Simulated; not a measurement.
# Glassy 66SiO2-6Al2O3-14Na2O-14Li2O (mol %) (109 atoms): where an added charge goes, part 3 of 4

Aim: add and remove one electron in glassy 66SiO2-6Al2O3-14Na2O-14Li2O (mol %) (109 atoms), with atoms held and relaxed, and read trapping energy and localisation.

Kohn-Sham DFT, PBE, PAW (set soft_2), plane waves.

The cell: 23 Si, 4 Al, 10 Na, 10 Li and 62 O. The quench rate of 50 K/ps far exceeds what a furnace or splat quench reaches. The starting topology of bonds comes from the classical model. The Brillouin zone is sampled at Γ only, in a cell whose shortest periodic width is 11 Å.

So far. Step 3 (Relaxation): The relaxation converged after 21 steps, 6.23 eV below its start, with a largest force component of 0.036 eV/Å. Step 5 (An extra electron, atoms held): An extra electron, atoms held: the energy stands 7.28 eV above that of the reference, with a moment of 0.41 μB. An odd electron should give 1 μB; this run ended with the carrier shared between both spins.

### Step 6. An extra electron, atoms relaxed

The atoms now respond to the charge; the energy gained comes from screening by the atoms, from trapping if the charge localises, and from any strain left in the reference.

Input file input.yaml:

```yaml
crystal:
  lattice:
    - [11.07229, 0.0, 0.0]
    - [0.0, 11.07229, 0.0]
    - [0.0, 0.0, 11.07229]
  atoms:
    [... the 109 atom lines of step 4 ...]
total_charge: -1
kpoints:
  mp_grid: { grid: [1, 1, 1] }
hamiltonian:
  xc: pbe
scf:
  occupations: { method: fermi_dirac, width: 0.01 }
  lower_state_search: "off"
output:
  forces: true
magnetization:
  spin_polarized: true
  initial_magnetization: 1
relax:
  f_tol: 0.05
  max_steps: 90
```

Command:

```bash
$ dft run input.yaml --threads 4 --pin off --max-ram 8192MiB --backend cpu --events-out ev --progress --plain --runs-dir out
```

Numbers of over 12 decimals in the logs are rounded to 6 here.

Output:

```text
[...]
Crystal: 109 atoms, lattice volume = 1357.414 Å³
Basis set: ecut = 420 eV, 26745 PW (Γ), exchange–correlation on 150×150×150 points (8 copies of the dense FFT grid, shifted against one another)
Bands: 408, of which v1, the nominal top of the filled ones, is band 299 counted from 1 (298 counted from 0)
Symmetry: 1 space group operations
[...]
k-points: 1
[...]
Starting moments: Σ|m| = 1 μB on 109 of 109 sites
[...]
SCF iter   1: F=—  HF=-69046.555374 eV  |F-HF|=—  |Δ(HF+E_count)|=         —  Δρ=5.30e-2 (↑5.23e-2 ↓5.30e-2)  dr2=1.93e2  dr2_m=2.40e-2  M=1.000 μB ∫|m|=1.007 μB  β_m=1.00  ethr=3.10e-3  ⟨swp⟩=7.0  Hψ=3491  notcnv=0  defer=76
[...]
SCF iter  16: F=-68979.807553 eV  HF=-68979.807553 eV  |F-HF|=5.34e-7  |Δ(HF+E_count)|=   9.62e-6  Δρ=5.05e-6 (↑4.57e-6 ↓5.05e-6)  dr2=2.56e-7  dr2_m=2.27e-7  M=0.440 μB ∫|m|=0.456 μB  ethr=2.16e-10  ⟨swp⟩=1.0  Hψ=2409  notcnv=0
SCF 1 converged in 16 iterations: F = -68979.807553 eV  dr2 = 2.56e-7
[...]
relax step   1: F+E_penalty+E_count = -68979.80755328 eV  Δ(F+E_penalty+E_count) = +0.000e0 eV  max|allowed force component| = 2.025e-1 eV/Å  Δτ_max = 0.0000 Å  (16 SCF iters, dr2 threshold 6.25e-5 eV, accepted)
[...]
relax step   2: F+E_penalty+E_count = -68979.81851131 eV  Δ(F+E_penalty+E_count) = -1.096e-2 eV  max|allowed force component| = 1.325e-1 eV/Å  Δτ_max = 0.0301 Å  (11 SCF iters, dr2 threshold 2.56e-6 eV, accepted)
[...]
relax step   3: F+E_penalty+E_count = -68979.82598025 eV  Δ(F+E_penalty+E_count) = -7.469e-3 eV  max|allowed force component| = 3.992e-2 eV/Å  Δτ_max = 0.0347 Å  (10 SCF iters, accepted)
SCF converged after 10 iterations
Magnetization: 0.6621 μB (298.8310 up, 298.1690 down)
Absolute magnetization: 0.6876 μB (∫|ρ↑−ρ↓|, with the PAW one-centre terms)
[...]
Per-site moments (μB) at R_I (Å): [(0.000500459, 0.663820), (0.000999268, 0.671578), (0.000628531, 0.655570), (0.000483042, 0.665704), (0.00164418, 0.662346), [...]
Free energy (F): -68979.825980 eV
[...]
Internal energy: -68979.816895 eV  (E = F + TS)
E sigma→0 (E₀):  -68979.821438 eV
Entropy (-TS):   -0.009085 eV (-0.083 meV/atom)
Fermi energy:    7.237138 eV
[...]
--- Forces (eV/Å), atoms counted from 1 ---
  atom   1  Si     0.00662632    -0.01866581    -0.00167234
  atom   2  Si    -0.00068616    -0.00091222     0.00131633
  atom   3  Si    -0.01559983     0.00005048    -0.01388682
  atom   4  Si     0.00104824     0.00029544     0.00176879
  atom   5  Si     0.01239855    -0.00375643    -0.01810620
  atom   6  Si    -0.02150297     0.00326153    -0.03784297
  atom   7  Si    -0.00124053    -0.01587157    -0.00411117
  atom   8  Si     0.00165922     0.01552180     0.00382569
  atom   9  Si    -0.00219517     0.00716714    -0.00970125
  atom  10  Si    -0.00261538     0.00507930    -0.00336887
  atom  11  Si    -0.00227574     0.01115455    -0.00329319
  atom  12  Si     0.00036089    -0.00689880    -0.01957930
  atom  13  Si    -0.00833389     0.01499609     0.00171743
  atom  14  Si    -0.00232084     0.00560174     0.00861497
[...]
atom 108  O      0.00498823    -0.00382011     0.00246265
  atom 109  O      0.00299021     0.00257190     0.00000866
  max |Σ_I F_I| component: 1.13e-4 eV/Å
--- Relaxed structure (3 steps of the walk, 3 accepted, 0 SCFs on fresh bases) ---
  F+E_penalty+E_count = -68979.82598025 eV   max|allowed force component| = 3.992e-2 eV/Å
  atoms:
    - { symbol: Si, position: [0.012679, 0.469621, 0.180787] }
    - { symbol: Si, position: [0.239904, 0.339442, 0.276801] }
    - { symbol: Si, position: [0.600690, 0.161174, 0.071185] }
    - { symbol: Si, position: [0.616626, 0.445088, 0.475594] }
[...]
- { symbol: O, position: [0.575185, 0.730927, 0.406056] }
```

Run time: 3.4 min. Hardware: 4 threads of Arm Neoverse N1, shared host; peak memory 3 GiB.

The relaxation converged after 3 steps, 0.0184 eV below its start, with a largest force component of 0.040 eV/Å.

An extra electron, atoms relaxed: the energy stands 7.26 eV above that of the reference, with a moment of 0.66 μB.

### Step 7. An extra electron, levels at the relaxed geometry

A single point at the new geometry gives levels and spin density.

Input file input.yaml:

```yaml
crystal:
  lattice:
    - [11.07229, 0.0, 0.0]
    - [0.0, 11.07229, 0.0]
    - [0.0, 0.0, 11.07229]
  atoms:
    - { symbol: Si, position: [0.01268, 0.46962, 0.18079] }
    - { symbol: Si, position: [0.2399, 0.33944, 0.2768] }
    - { symbol: Si, position: [0.60069, 0.16117, 0.07118] }
    - { symbol: Si, position: [0.61663, 0.44509, 0.47559] }
    - { symbol: Si, position: [0.24627, 0.71111, 0.37135] }
    - { symbol: Si, position: [0.9724, 0.88266, 0.90456] }
    [... 97 atom lines left out ...]
    - { symbol: O, position: [0.54722, 0.08022, 0.41989] }
    - { symbol: O, position: [0.08243, 0.84108, 0.00404] }
    - { symbol: O, position: [0.16327, 0.09987, 0.4211] }
    - { symbol: O, position: [0.94619, 0.25311, 0.51605] }
    - { symbol: O, position: [0.94212, 0.57752, 0.25242] }
    - { symbol: O, position: [0.57518, 0.73093, 0.40606] }
total_charge: -1
kpoints:
  mp_grid: { grid: [1, 1, 1] }
hamiltonian:
  xc: pbe
scf:
  occupations: { method: fermi_dirac, width: 0.01 }
  lower_state_search: "off"
output:
  forces: true
  stress: true
  populations: intrinsic
  dos:
    method: { smearing: { sigma: 0.1 } }
    de: 0.1
    projected: { site_lists: { Al: [Al], Li: [Li], Na: [Na], O: [O], Si: [Si] } }
  eigenvalues: true
  write_density: true
  write_potential: true
  volumetric_format: npy
magnetization:
  spin_polarized: true
  initial_magnetization: 1
```

Output:

```text
[...]
Crystal: 109 atoms, lattice volume = 1357.414 Å³
Basis set: ecut = 420 eV, 26745 PW (Γ), exchange–correlation on 150×150×150 points (8 copies of the dense FFT grid, shifted against one another)
Bands: 408, of which v1, the nominal top of the filled ones, is band 299 counted from 1 (298 counted from 0)
Symmetry: 1 space group operations
[...]
k-points: 1
[...]
Starting moments: Σ|m| = 1 μB on 109 of 109 sites
[...]
SCF iter   1: F=—  HF=-69046.579334 eV  |F-HF|=—  |Δ(HF+E_count)|=         —  Δρ=5.30e-2 (↑5.23e-2 ↓5.30e-2)  dr2=1.93e2  dr2_m=2.34e-2  M=1.000 μB ∫|m|=1.008 μB  β_m=1.00  ethr=3.10e-3  ⟨swp⟩=6.5  Hψ=3502  notcnv=0  defer=75
[...]
SCF iter   2: F=—  HF=-69002.995672 eV  |F-HF|=—  |Δ(HF+E_count)|=         —  Δρ=2.80e-2 (↑2.78e-2 ↓2.80e-2)  dr2=6.78e1  dr2_m=1.05e-3  M=1.000 μB ∫|m|=1.031 μB  β_m=0.30  ethr=3.10e-3  ⟨swp⟩=2.5  Hψ=1517  notcnv=0  defer=206
[...]
SCF iter   8: F=—  HF=-68979.820674 eV  |F-HF|=—  |Δ(HF+E_count)|=   1.05e-2  Δρ=3.90e-4 (↑3.90e-4 ↓3.61e-4)  dr2=4.43e-3  dr2_m=5.59e-4  M=0.806 μB ∫|m|=0.832 μB  β_m=0.30  ethr=3.09e-6  ⟨swp⟩=3.0  Hψ=1225  notcnv=0  defer=206
[...]
SCF iter  10: F=—  HF=-68979.827734 eV  |F-HF|=—  |Δ(HF+E_count)|=   4.67e-3  Δρ=7.41e-5 (↑7.41e-5 ↓6.53e-5)  dr2=4.31e-4  dr2_m=7.32e-6  M=0.778 μB ∫|m|=0.808 μB  β_m=0.73  ethr=4.68e-7  ⟨swp⟩=2.5  Hψ=1206  notcnv=0  defer=206
[...]
SCF iter  17: F=-68979.825972 eV  HF=-68979.825972 eV  |F-HF|=3.77e-8  |Δ(HF+E_count)|=   2.50e-7  Δρ=1.36e-6 (↑1.36e-6 ↓1.31e-6)  dr2=7.19e-8  dr2_m=1.28e-9  M=0.664 μB ∫|m|=0.689 μB  β_m=0.77  ethr=1.68e-11  ⟨swp⟩=22.0  Hψ=7633  notcnv=0
SCF iter  18: F=-68979.825972 eV  HF=-68979.825972 eV  |F-HF|=6.58e-9  |Δ(HF+E_count)|=   4.85e-9  Δρ=2.97e-7 (↑2.97e-7 ↓2.66e-7)  dr2=4.77e-9  dr2_m=2.18e-10  M=0.664 μB ∫|m|=0.689 μB  ethr=1.21e-11  ⟨swp⟩=6.0  Hψ=4103  notcnv=0
SCF 1 converged in 18 iterations: F = -68979.825972 eV  dr2 = 4.77e-9
[...]
SCF converged after 18 iterations
Magnetization: 0.6637 μB (298.8318 up, 298.1682 down)
Absolute magnetization: 0.6893 μB (∫|ρ↑−ρ↓|, with the PAW one-centre terms)
[...]
Per-site moments (μB) at R_I (Å): [(0.000501626, 0.663817), (0.00100166, 0.671598), (0.000630187, 0.655566), (0.000484102, 0.665692), (0.00164783, 0.662347), [...]
Free energy (F): -68979.825972 eV
[...]
Internal energy: -68979.816913 eV  (E = F + TS)
E sigma→0 (E₀):  -68979.821442 eV
Entropy (-TS):   -0.009060 eV (-0.083 meV/atom)
Fermi energy:    7.237101 eV
[...]
Σ components = -68979.825972   (vs F -68979.825972, Δ=0.00e0)
--- Forces (eV/Å), atoms counted from 1 ---
  atom   1  Si     0.00533085    -0.01772290    -0.00206994
  atom   2  Si     0.00175595    -0.00052752    -0.00007839
  atom   3  Si    -0.01635953     0.00169908    -0.01127972
  atom   4  Si    -0.00129941    -0.00007224     0.00213615
[...]
atom 109  O      0.00462705     0.00363892    -0.00129335
  max |Σ_I F_I| component: 1.69e-4 eV/Å
--- Stress (GPa, compression-positive) ---
        1.990714      -0.102378      -0.508845
       -0.102374       3.238913      -0.277756
       -0.508841      -0.277758       0.437121
  P = ⅓ Tr σ = 1.8889 GPa (18.889 kbar)
--- Band table (eV) ---
[...]
--- intrinsic populations: 109 sites ---
  site symbol       q [e]    m [muB]
     0     Si      2.3092     0.0027
     1     Si      2.2924     0.0052
     2     Si      2.3705     0.0034
[...]
108      O      7.0391     0.0011
  spilling = 0.000000 (of n_electrons = 597.000000)
```

Run time: 2.1 min. Hardware: 4 threads; peak memory 3.1 GiB; 8.3 min of CPU time.

An extra electron, levels at the relaxed geometry: the energy stands 7.26 eV above that of the reference, with a moment of 0.66 μB.

The levels nearest the highest filled one (over half full), pooled over k-points and spins:

| level less the highest filled one (eV) | occupation |
| --- | --- |
| -3.25 | 1 |
| -2.98 | 1 |
| -2.98 | 1 |
| 0 | 0.832 |
| 0.032 | 0.168 |
| 1.33 | 0 |
| 1.38 | 0 |
| 1.54 | 0 |

Spin density in the bc plane at fractional x = 0.586, with atoms of Si and Na and Li and O within 0.2 Å of it.

Ten even steps from '_' (-0.32 × 1e-3 e/Å³) to '@' (5.24 × 1e-3 e/Å³), each cell a mean:
```
..........______....::::::::::::..............____++@@::__..::
::::........____......::::::::................____--==....::::
..::::............__........................____________......
..................__....__..............______________........
__..................______....______________..____......______
__............................____________________........____
..____________................________________________........
..__..++--____..............______........______________......
..__::++--______........__________........______________......
....__________........____________........______________......
::....................__________......________________........
..........................____........________________........
__________......................::....______________..........
____________..............____......__________..____..........
____________________....____________________::==..__..........
....__________....__..______....______________..__________....
..........____..........____..__________________________....__
__....________..............________....______________..##**..
__..__________......::............______________________----__
....__________......::::::......______________________________
......______......::::::::::....____________________________..
......::..__..::::::::::::::....____________....______........
......::..__..::::::::::::::::............______________......
..........____....::::::::::::::............______..::____....
```
Columns run along b (11.1 Å), rows up along c (11.1 Å). Atoms in or near the plane, at fractional coordinates: Si at (0.16, 0.07), Na at (0.34, 0.84), Na at (0.70, 0.80), Li at (0.73, 0.11), O at (0.82, 0.97), O at (0.91, 0.25), O at (0.12, 0.66), O at (0.73, 0.41).

### Step 8. Neutral at the geometry of the electron

The neutral cell at the new geometry gives the energy of that geometry without the charge.

Input file input.yaml:

```yaml
crystal:
  lattice:
    - [11.07229, 0.0, 0.0]
    - [0.0, 11.07229, 0.0]
    - [0.0, 0.0, 11.07229]
  atoms:
    [... the 109 atom lines of step 7 ...]
kpoints:
  mp_grid: { grid: [1, 1, 1] }
hamiltonian:
  xc: pbe
scf:
  occupations: { method: gaussian, width: 0.025 }
output:
  forces: true
  stress: true
  populations: intrinsic
  dos:
    method: { smearing: { sigma: 0.1 } }
    de: 0.1
    projected: { site_lists: { Al: [Al], Li: [Li], Na: [Na], O: [O], Si: [Si] } }
  eigenvalues: true
```

Output:

```text
[...]
Crystal: 109 atoms, lattice volume = 1357.414 Å³
Basis set: ecut = 420 eV, 26745 PW (Γ), exchange–correlation on 150×150×150 points (8 copies of the dense FFT grid, shifted against one another)
Bands: 407, of which v1, the nominal top of the filled ones, is band 298 counted from 1 (297 counted from 0)
Symmetry: 1 space group operations
[...]
k-points: 1
[...]
SCF iter   1: F=—  HF=-68987.070220 eV  |F-HF|=—  |Δ(HF+E_count)|=         —  Δρ=1.93e-3  dr2=8.56e-2  ethr=1.77e-3  ⟨swp⟩=6.0  Hψ=1768  notcnv=0  defer=39
[...]
SCF iter   8: F=—  HF=-68987.067544 eV  |F-HF|=—  |Δ(HF+E_count)|=   1.64e-6  Δρ=6.33e-6  dr2=4.62e-7  ethr=2.87e-10  ⟨swp⟩=2.0  Hψ=577  notcnv=0  defer=102
SCF iter   9: F=-68987.067544 eV  HF=-68987.067544 eV  |F-HF|=1.14e-9  |Δ(HF+E_count)|=   7.25e-8  Δρ=2.21e-6  dr2=5.82e-8  ethr=1.68e-11  ⟨swp⟩=12.0  Hψ=2232  notcnv=0
SCF 1 converged in 9 iterations: F = -68987.067544 eV  dr2 = 5.82e-8
[...]
SCF converged after 9 iterations
Free energy (F): -68987.067544 eV
[...]
Internal energy: -68987.067544 eV  (E = F + TS)
E sigma→0 (E₀):  -68987.067544 eV
Fermi energy:    5.817338 eV
[...]
Σ components = -68987.067544   (vs F -68987.067544, Δ=0.00e0)
--- Forces (eV/Å), atoms counted from 1 ---
  atom   1  Si    -0.04689311     0.02834626     0.00996621
  atom   2  Si    -0.03087569     0.14071035     0.03861347
  atom   3  Si     0.12279667     0.00193407     0.06014834
  atom   4  Si     0.00976610     0.06319975     0.04299016
[...]
atom 109  O      0.00062923     0.02230139    -0.02837348
  max |Σ_I F_I| component: 1.38e-4 eV/Å
--- Stress (GPa, compression-positive) ---
        1.867324      -0.088006      -0.548613
       -0.088003       3.124633      -0.278664
       -0.548610      -0.278666       0.169948
  P = ⅓ Tr σ = 1.7206 GPa (17.206 kbar)
--- Band table (eV) ---
[...]
--- intrinsic populations: 109 sites ---
  site symbol       q [e]
     0     Si      2.3042
     1     Si      2.2837
     2     Si      2.3660
[...]
108      O      7.0352
  spilling = -0.000000 (of n_electrons = 596.000000)
```

It took 41 s on 4 threads; peak memory 1.9 GiB.

Neutral at the geometry of the electron: the energy stands 0.0175 eV above that of the reference.

(Part 3 of 4 ends here.)

[Logs are printed without paths, hosts, clocks, repeated set-up lines and the standing remarks that a program may print on its own settings, such as how far it seeks lower states.]

[Hosts, paths, dates, database ids (printed as entryN), source tags and the programs' standing remarks are cut or masked in the printed files.]
